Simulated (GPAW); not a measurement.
# Calculated records

```xyz
2
Lattice="4.350 0.000 0.000 -2.175 3.767 0.000 0.000 0.000 11.400" Properties=species:S:1:pos:R:3 subject="A GW chain in GPAW: InAs (honeycomb monolayer)" method="DFT, PBE, plane waves, PAW (and 1 further level or step)" program="GPAW 26.7.0" settings_of_one_run="cutoff 550 eV, GPAW PAW setups 1.2.1 data release, 6×6×1 k-mesh" cost="4 runs, 3.8 min in all on 4 MPI ranks of Arm Neoverse V1, shared host (the runs of this entry)" notes="Values taken over the cell’s volume include its vacuum. The start is a generated structure, not a measured one. Limits: no spin-orbit coupling. Bands and cutoff are finite, so the gap is not at the basis limit. The miss can reach some tenths of an eV and take either sign; the mesh is an error of its own." pbe_gap="0.82 eV, direct" g0w0_gap_on_the_mesh="1.68 eV" gw_settings="6×6×1 mesh, 141 bands, screening to 48 eV, full frequency, Hilbert transform" known_limits="not at the basis limit; no spin-orbit coupling"
In    0.000    2.511    5.365
As    2.175    1.256    6.035
```

[Paths, hosts, dates, memory and timing lines, banners, echoed tables and standing remarks are left out of the program output.]

[Logs are printed without paths, hosts, clocks, repeated set-up lines and the standing remarks that a program may print on its own settings, such as how far it seeks lower states.]

[Runs of the session that timed out or met a known fault of the program may be left out.]

[Hosts, paths, dates, database ids (printed as entryN), source tags and the programs' standing remarks are cut or masked in the printed files.]
